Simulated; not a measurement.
# Simulated STM of Ni(221), part 3 of 3

Aim: Tersoff-Hamann images and vacuum spectra of Ni(221).

Plane-wave DFT, PBE-D3(BJ), built-in PAW (the session's first sound run).

So far, work function, upper face (eV): step 2 (relaxing the slab) 4.75.

### 3. Images and spectra (continued)

Level of this step: plane-wave DFT, PBE-D3(BJ), built-in PAW; Tersoff-Hamann images.

Projected DOS per atom over height of the atomic layer and energy from the Fermi level. Layers: Ni Ni Ni Ni Ni Ni Ni Ni Ni Ni Ni Ni Ni Ni Ni Ni from below.

Ten even steps from '_' (0.10 states/eV) to '@' (3.99 states/eV), each cell a mean:
```
________________________________
________________________________
________________________________
________________________________
________________________________
________________________________
________________________________
________________________________
................................
++============--================
++====--------::::--------====++
@@%%%%%%######%%##########%%%%@@
@@####****++++++++++++****####@@
%%%%%%**++++********++++**####%%
**##**++++++++++++++++==++**##**
++********************++****++++
--====++================++======
::----====================------
..::::--====----------==--::::..
......::--------------==::..::..
____....::::::::::::::::......__
________................________
```
Columns: height of the atomic layer (Å) from 8.5 to 17.1 (not evenly spaced); rows upwards: energy from the Fermi level (eV) from -4.97 to 3.92.

Site moment by atom:

| atom | site moment (μB) |
| --- | --- |
| Ni1 | 0.778 |
| Ni2 | 0.747 |
| Ni3 | 0.741 |
| Ni4 | 0.663 |
| Ni5 | 0.728 |
| Ni6 | 0.708 |
| Ni7 | 0.687 |
| Ni8 | 0.686 |
| Ni9 | 0.695 |
| Ni10 | 0.685 |
| Ni11 | 0.710 |
| Ni12 | 0.725 |
| Ni13 | 0.662 |
| Ni14 | 0.741 |
| Ni15 | 0.741 |
| Ni16 | 0.769 |

Spin density in the cb plane at fractional x = 0.000, with atoms of Ni within 0.2 Å of it.

Ten even steps from '0' (0.0 e/Å³) to '9' (2.2 e/Å³), each cell a mean:
```
00000000000000000000000011000264000000000000
00000000000000000000000385000000000000000000
00000000000000000000000374000000000000000000
00000000000000000362000010000000000000000000
00000000000000000483000000000000000000000000
00000000000330000110000000000000000000000000
00000000001771000000000000000000000000000000
00000000000220000000000000000000000000000000
00000000000000000000000000000000000000000000
00000000000000000000000000011000000000000000
00000000000000000000000000187100000000000000
00000000000000000000000000164100000000000000
00000000000000000000373000000000000000000000
00000000000000000000383000000000000000000000
00000000000000451000010000000000000000000000
00000000000001681000000000000000000000000000
00000001320000110000000000000000000000000000
00000002960000000000000000000000000000000000
00000001420000000000000000000011000000000000
00000000000000000000000000000296100000000000
```
Columns run along c (16.0 Å, from fractional 0.24 to 0.86 of the cell), rows up along b (7.5 Å). Atoms in or near the plane, at fractional coordinates: Ni at (0.35, 0.11), Ni at (0.40, 0.67), Ni at (0.44, 0.22), Ni at (0.49, 0.78), Ni at (0.53, 0.33), Ni at (0.58, 0.89), Ni at (0.62, 0.45), Ni at (0.66, 0.00).

Band density in the cb plane at fractional x = 0.000, with atoms of Ni within 0.2 Å of it.

Values in Å⁻³, 11 rows by 16 columns, each cell a mean:
```
0.00 0.00 0.00 0.00 0.00 0.00 0.00 0.00 0.04 0.03 0.02 0.07 0.00 0.00 0.00 0.00
0.00 0.00 0.00 0.00 0.00 0.00 0.03 0.00 0.05 0.04 0.00 0.00 0.00 0.00 0.00 0.00
0.00 0.00 0.00 0.00 0.02 0.00 0.08 0.01 0.00 0.00 0.00 0.00 0.00 0.00 0.00 0.00
0.00 0.00 0.00 0.01 0.12 0.00 0.01 0.00 0.00 0.00 0.00 0.00 0.00 0.00 0.00 0.00
0.00 0.00 0.00 0.00 0.02 0.00 0.00 0.00 0.00 0.00 0.00 0.00 0.00 0.00 0.00 0.00
0.00 0.00 0.00 0.00 0.00 0.00 0.00 0.00 0.00 0.04 0.08 0.00 0.00 0.00 0.00 0.00
0.00 0.00 0.00 0.00 0.00 0.00 0.00 0.03 0.01 0.03 0.08 0.00 0.00 0.00 0.00 0.00
0.00 0.00 0.00 0.00 0.00 0.03 0.00 0.08 0.02 0.00 0.00 0.00 0.00 0.00 0.00 0.00
0.00 0.00 0.01 0.01 0.00 0.14 0.00 0.00 0.00 0.00 0.00 0.00 0.00 0.00 0.00 0.00
0.00 0.00 0.05 0.13 0.00 0.01 0.00 0.00 0.00 0.00 0.00 0.01 0.00 0.00 0.00 0.00
0.00 0.00 0.01 0.03 0.00 0.00 0.00 0.00 0.00 0.00 0.03 0.09 0.00 0.00 0.00 0.00
```
Columns run along c (16.0 Å, from fractional 0.24 to 0.86 of the cell), rows up along b (7.5 Å). Atoms in or near the plane, at fractional coordinates: Ni at (0.35, 0.11), Ni at (0.40, 0.67), Ni at (0.44, 0.22), Ni at (0.49, 0.78), Ni at (0.53, 0.33), Ni at (0.58, 0.89), Ni at (0.62, 0.45), Ni at (0.66, 0.00).

Band density in the cb plane at fractional x = 0.000, with atoms of Ni within 0.2 Å of it.

Ten steps, logarithmic in the rise over the least value, from '0' (0.0 Å⁻³) to '9' (2.0 Å⁻³), each cell a mean:
```
00000000000000000000001454102698521000000000
00000000000000000010002697201354310000000000
00000000000000001342101587300111100000000000
00000001000000002685201354100000000000000000
00000000001331002786200011000000000000000000
00000000013774101453100000000000000000000000
00000000025995100121000000000000000000000000
00000000014663100000000000000000000000000000
00000000001221000000000000121000000000000000
00000000000000000000000001465210000000000000
00000000000000000000110002698520000000000000
00000000000000000001343101588520000000000000
00000000000000110002686200244310000000000000
00000000000002442002686200011100000000000000
00000000000013784101354100000000000000000000
00000012321014895100111000000000000000000000
00000125763002563100000000000011000000000000
00000137995100121000000000000123200000000000
00000125774100000000000000001466310000000000
00000011231000000000000111003799520000000000
```
Columns run along c (16.0 Å, from fractional 0.24 to 0.86 of the cell), rows up along b (7.5 Å). Atoms in or near the plane, at fractional coordinates: Ni at (0.35, 0.11), Ni at (0.40, 0.67), Ni at (0.44, 0.22), Ni at (0.49, 0.78), Ni at (0.53, 0.33), Ni at (0.58, 0.89), Ni at (0.62, 0.45), Ni at (0.66, 0.00).

By hand: a state at energy E under a flat barrier decays with κ = 0.512 √(barrier in eV) Å⁻¹. For the window at +0.05 V the mean barrier is 4.74 − (+0.03) = 4.71 eV, so κ = 1.11 Å⁻¹ for states at the zone centre; the fit gives 1.18 Å⁻¹. It is larger, as for states with momentum along the surface, which decay faster.

Over the biases and setpoints the corrugation runs from 0.68 to 1.0 Å.

### 4. A changed input

A run with a changed input: it repeats the earlier run that gave the images with kpoints.mp_grid.grid from [24, 8, 1] to [6, 2, 1]; its output block differs too.

input.yaml reads:

```yaml
crystal:
  lattice:
    - [2.48901587, 0.0, 0.0]
    - [0.0, 7.46704761, 0.0]
    - [0.0, 0.0, 25.8]
  atoms:
    - { symbol: Ni, position: [0.5, 0.83333333, 0.3294573643], spin: 0.7 }
    - { symbol: Ni, position: [0.0, 0.11111111, 0.3521963824], spin: 0.7 }
    - { symbol: Ni, position: [0.5, 0.38888889, 0.3749354005], spin: 0.7 }
    - { symbol: Ni, position: [0.0, 0.66666667, 0.3976744186], spin: 0.7 }
    - { symbol: Ni, position: [0.5, 0.94444444, 0.4204134367], spin: 0.7 }
    - { symbol: Ni, position: [0.0, 0.2245958531, 0.4420264318], spin: 0.7 }
    - { symbol: Ni, position: [0.5, 0.5016146319, 0.464592751], spin: 0.7 }
    - { symbol: Ni, position: [0.0, 0.7783679896, 0.4875887975], spin: 0.7 }
    - { symbol: Ni, position: [0.5, 0.057100579, 0.5090039881], spin: 0.7 }
    - { symbol: Ni, position: [0.0, 0.3326425659, 0.5319411398], spin: 0.7 }
    - { symbol: Ni, position: [0.5, 0.6091860512, 0.5541147233], spin: 0.7 }
    - { symbol: Ni, position: [0.0, 0.8904015521, 0.5758824742], spin: 0.7 }
    - { symbol: Ni, position: [0.5, 0.1716575906, 0.6001875459], spin: 0.7 }
    - { symbol: Ni, position: [0.0, 0.4454100078, 0.6219393864], spin: 0.7 }
    - { symbol: Ni, position: [0.5, 0.7214991118, 0.6429219664], spin: 0.7 }
    - { symbol: Ni, position: [0.0, -0.0047504674, 0.6624302086], spin: 0.7 }
magnetization:
  spin_polarized: true
kpoints:
  mp_grid: { grid: [6, 2, 1] }
hamiltonian:
  xc: pbe
  dispersion: d3bj
scf:
  occupations: { method: fermi_dirac, width: 0.05 }
  convergence: { dr2_threshold: 1.0e-09 }
  n_extra_bands: 31
efield:
  axis: 3
  dipole_correction: true
  ramp_position: 0.97
  ramp_width: 0.06
output:
  band_densities: [{ e_range: [-0.4, 0] }, { e_range: [0, 0.4] }]
  write_potential: true
  write_density: true
  volumetric_format: npy
```

The run is started by

```console
$ dft run input.yaml --threads 4 --pin off --max-ram 12288MiB --backend cpu --events-out ev --progress --plain --runs-dir out
```

Numbers of over 12 decimals in the logs are rounded to 6 here.

The log of the run:

```text
[...]
Crystal: 16 atoms, lattice volume = 479.508 Å³
Basis set: ecut = 420 eV, 9355 PW (Γ)
Bands: 175, of which v1, the nominal top of the filled ones, is band 144 counted from 1 (143 counted from 0)
Symmetry: 2 space group operations
k-points: 8 of 12
[...]
Starting moments: Σ|m| = 11.2 μB on 16 of 16 sites
[...]
SCF iter   1: F=—  HF=-93421.446021 eV  |F-HF|=—  |Δ(HF+E_count)|=         —  Δρ=3.79e-2 (↑2.02e-2 ↓3.79e-2)  dr2=1.46e1  dr2_m=2.74e0  M=13.106 μB ∫|m|=13.858 μB  β_m=1.00  ethr=3.10e-3  p=-0.000 e·Å  D=-8.91e-9 V/Å  ΔV_dip=0.00 eV  dr2_dipole=1.04e-2  V_vac-E_F(+/−)=7.15/7.15 eV  ⟨swp⟩=8.6  Hψ=13045  notcnv=0  defer=136
[...]
SCF iter  21: F=-93436.252739 eV  HF=-93436.252739 eV  |F-HF|=3.20e-10  |Δ(HF+E_count)|=  3.06e-10  Δρ=1.81e-7 (↑5.90e-8 ↓1.81e-7)  dr2=2.58e-10  dr2_m=2.10e-11  M=10.949 μB ∫|m|=12.530 μB  ethr=1.00e-12  p=-0.002 e·Å  D=-7.38e-4 V/Å  ΔV_dip=0.02 eV  dr2_dipole=3.06e-11  V_vac-E_F(+/−)=4.73/4.71 eV  ⟨swp⟩=11.7  Hψ=10923  notcnv=0
SCF 1 converged in 21 iterations: F = -93436.252739 eV  dr2 = 2.58e-10
[...]
SCF converged after 21 iterations
Magnetization: 10.9487 μB (149.4744 up, 138.5256 down)
Absolute magnetization: 12.5427 μB (∫|ρ↑−ρ↓|, with the PAW one-centre terms)
[...]
Per-site moments (μB) at R_I (Å): [(0.782189, 1.026719), (0.763471, 1.017916), (0.748514, 1.014614), (0.670069, 1.014491), (0.741860, 1.004653), (0.720359, 1.013137), (0.678147, 1.008709), (0.699058, 1.001025), (0.703857, 1.004653), (0.676486, 1.013137), (0.722383, 1.006453), (0.737245, 0.976059), (0.669989, 0.998789), (0.752956, 1.013960), (0.755915, 1.006453), (0.771297, 0.976059)]
Free energy (F): -93436.252739 eV
[...]
Internal energy: -93436.029840 eV  (E = F + TS)
E sigma→0 (E₀):  -93436.141289 eV
Entropy (-TS):   -0.222899 eV (-13.931 meV/atom)
Fermi energy:    3.636408 eV
Dipole field:    D = -0.000734 V/Å  (p = -0.001944 e·Å, saw-weighted, corrected)
Work function:   Φ+ = 4.7323 eV   Φ− = 4.7134 eV
[...]
--- Band table (eV; the first three rows and the last of 16) ---
  k-point 0 ↑: bands = [... 140 lower, 2.7878, 2.8555, 2.8605, 2.8942, 2.9311, 2.9568, 2.9956, 2.9960, ... 27 higher]
  k-point 1 ↑: bands = [... 140 lower, 2.8609, 2.9007, 2.9524, 2.9692, 2.9781, 2.9862, 3.0141, 3.0535, ... 27 higher]
  k-point 2 ↑: bands = [... 140 lower, 2.8566, 2.8912, 2.9417, 2.9617, 2.9832, 2.9925, 2.9970, 3.0403, ... 27 higher]
  k-point 7 ↓: bands = [... 140 lower, 3.9719, 4.0059, 4.0228, 4.0404, 4.9946, 5.0149, 5.0354, 5.0434, ... 27 higher]
--- Band densities, each state counted as filled ---
  window                                       electrons  max residual (eV)  cut levels
  e_range: [-0.4, 0]                 0.916667 + 9.500000             2.0e-6           0
  e_range: [0, 0.4]                  0.833333 + 9.916667             7.5e-6           0
```

It took 98 s on 4 threads of AMD EPYC 7R13 (Zen 3), shared host; peak memory 2.6 GiB.

| quantity | this run | earlier run | difference |
| --- | --- | --- | --- |
| work function, upper face (eV) | 4.732 | 4.738 | -0.0056 |
| dipole along the normal (e·Å) | -0.001944 | -0.002080 | 1.4e-4 |
| total moment (μB) | 10.95 | 10.82 | 0.13 |
| decay constant at -0.4 V (Å⁻¹) | 1.170 | 1.192 | -0.022 |
| corrugation at -0.4 V, setpoint from 3.5 Å (Å) | 0.8146 | 0.8819 | -0.067 |
| corrugation at -0.4 V, setpoint from 3.5 Å, polarised tip (Å) | 0.7545 | 0.8772 | -0.12 |
| decay constant at +0.4 V (Å⁻¹) | 1.123 | 1.147 | -0.024 |
| corrugation at +0.4 V, setpoint from 3.5 Å (Å) | 0.8670 | 0.8313 | 0.036 |

What moves beyond 0.01 in its unit (for the dipole 0.5 % and 5e-5 e·Å, for corrugations under 0.1 Å a tenth of their size): corrugation at -0.4 V, setpoint from 3.5 Å, polarised tip (-0.123 Å), corrugation at -0.4 V, setpoint from 3.5 Å (-0.0673 Å), total moment (+0.126 μB), corrugation at +0.4 V, setpoint from 3.5 Å (+0.0357 Å) and dipole along the normal (+0.000136 e·Å), among others.

The change shows in the results, which are not taken further.

### 5. What came out

| Item | Value |
| --- | --- |
| work function | 4.74 eV |
| filled states, sample bias -0.05 V, setpoint the mean density at 3.5 Å | corrugation 1.0 Å, highest over Ni |
| filled states, sample bias -0.4 V, setpoint the mean density at 3.5 Å | corrugation 0.88 Å, highest over Ni |
| filled states, sample bias -1.2 V, setpoint the mean density at 3.5 Å | corrugation 0.80 Å, highest over Ni |
| empty states, sample bias +0.05 V, setpoint the mean density at 3.5 Å | corrugation 0.68 Å, highest over Ni |
| empty states, sample bias +0.4 V, setpoint the mean density at 3.5 Å | corrugation 0.83 Å, highest over Ni |
| empty states, sample bias +1.2 V, setpoint the mean density at 3.5 Å | corrugation 0.85 Å, highest over Ni |

**Reading.** The bright spots lie over Ni in the filled states and over Ni in the empty states, with corrugations from 0.68 to 1.0 Å. Between 3 and 5 Å the density falls as exp(−2κz) with κ from 1.07 to 1.23 Å⁻¹, so the current drops by a factor of 8.4 to 12 per ångström. A spin-polarised tip changes the corrugation; over all biases run the largest change is from 0.83 to 0.78 Å. On this stepped face the corrugation is mostly the profile of the step. Windows of 0.1 eV or less hold few states of the mesh, so their images are sensitive to sampling. The Tersoff-Hamann model takes an s-wave tip and leaves out forces between tip and sample. The in-plane cell was held at the value typed in, not relaxed. The magnetic order is the one reached from the typed start; other orders were not compared.

[Logs are printed without paths, hosts, clocks, repeated set-up lines and the standing remarks that a program may print on its own settings, such as how far it seeks lower states.]

[Hosts, paths, dates, database ids (printed as entryN), source tags and the programs' standing remarks are cut or masked in the printed files.]
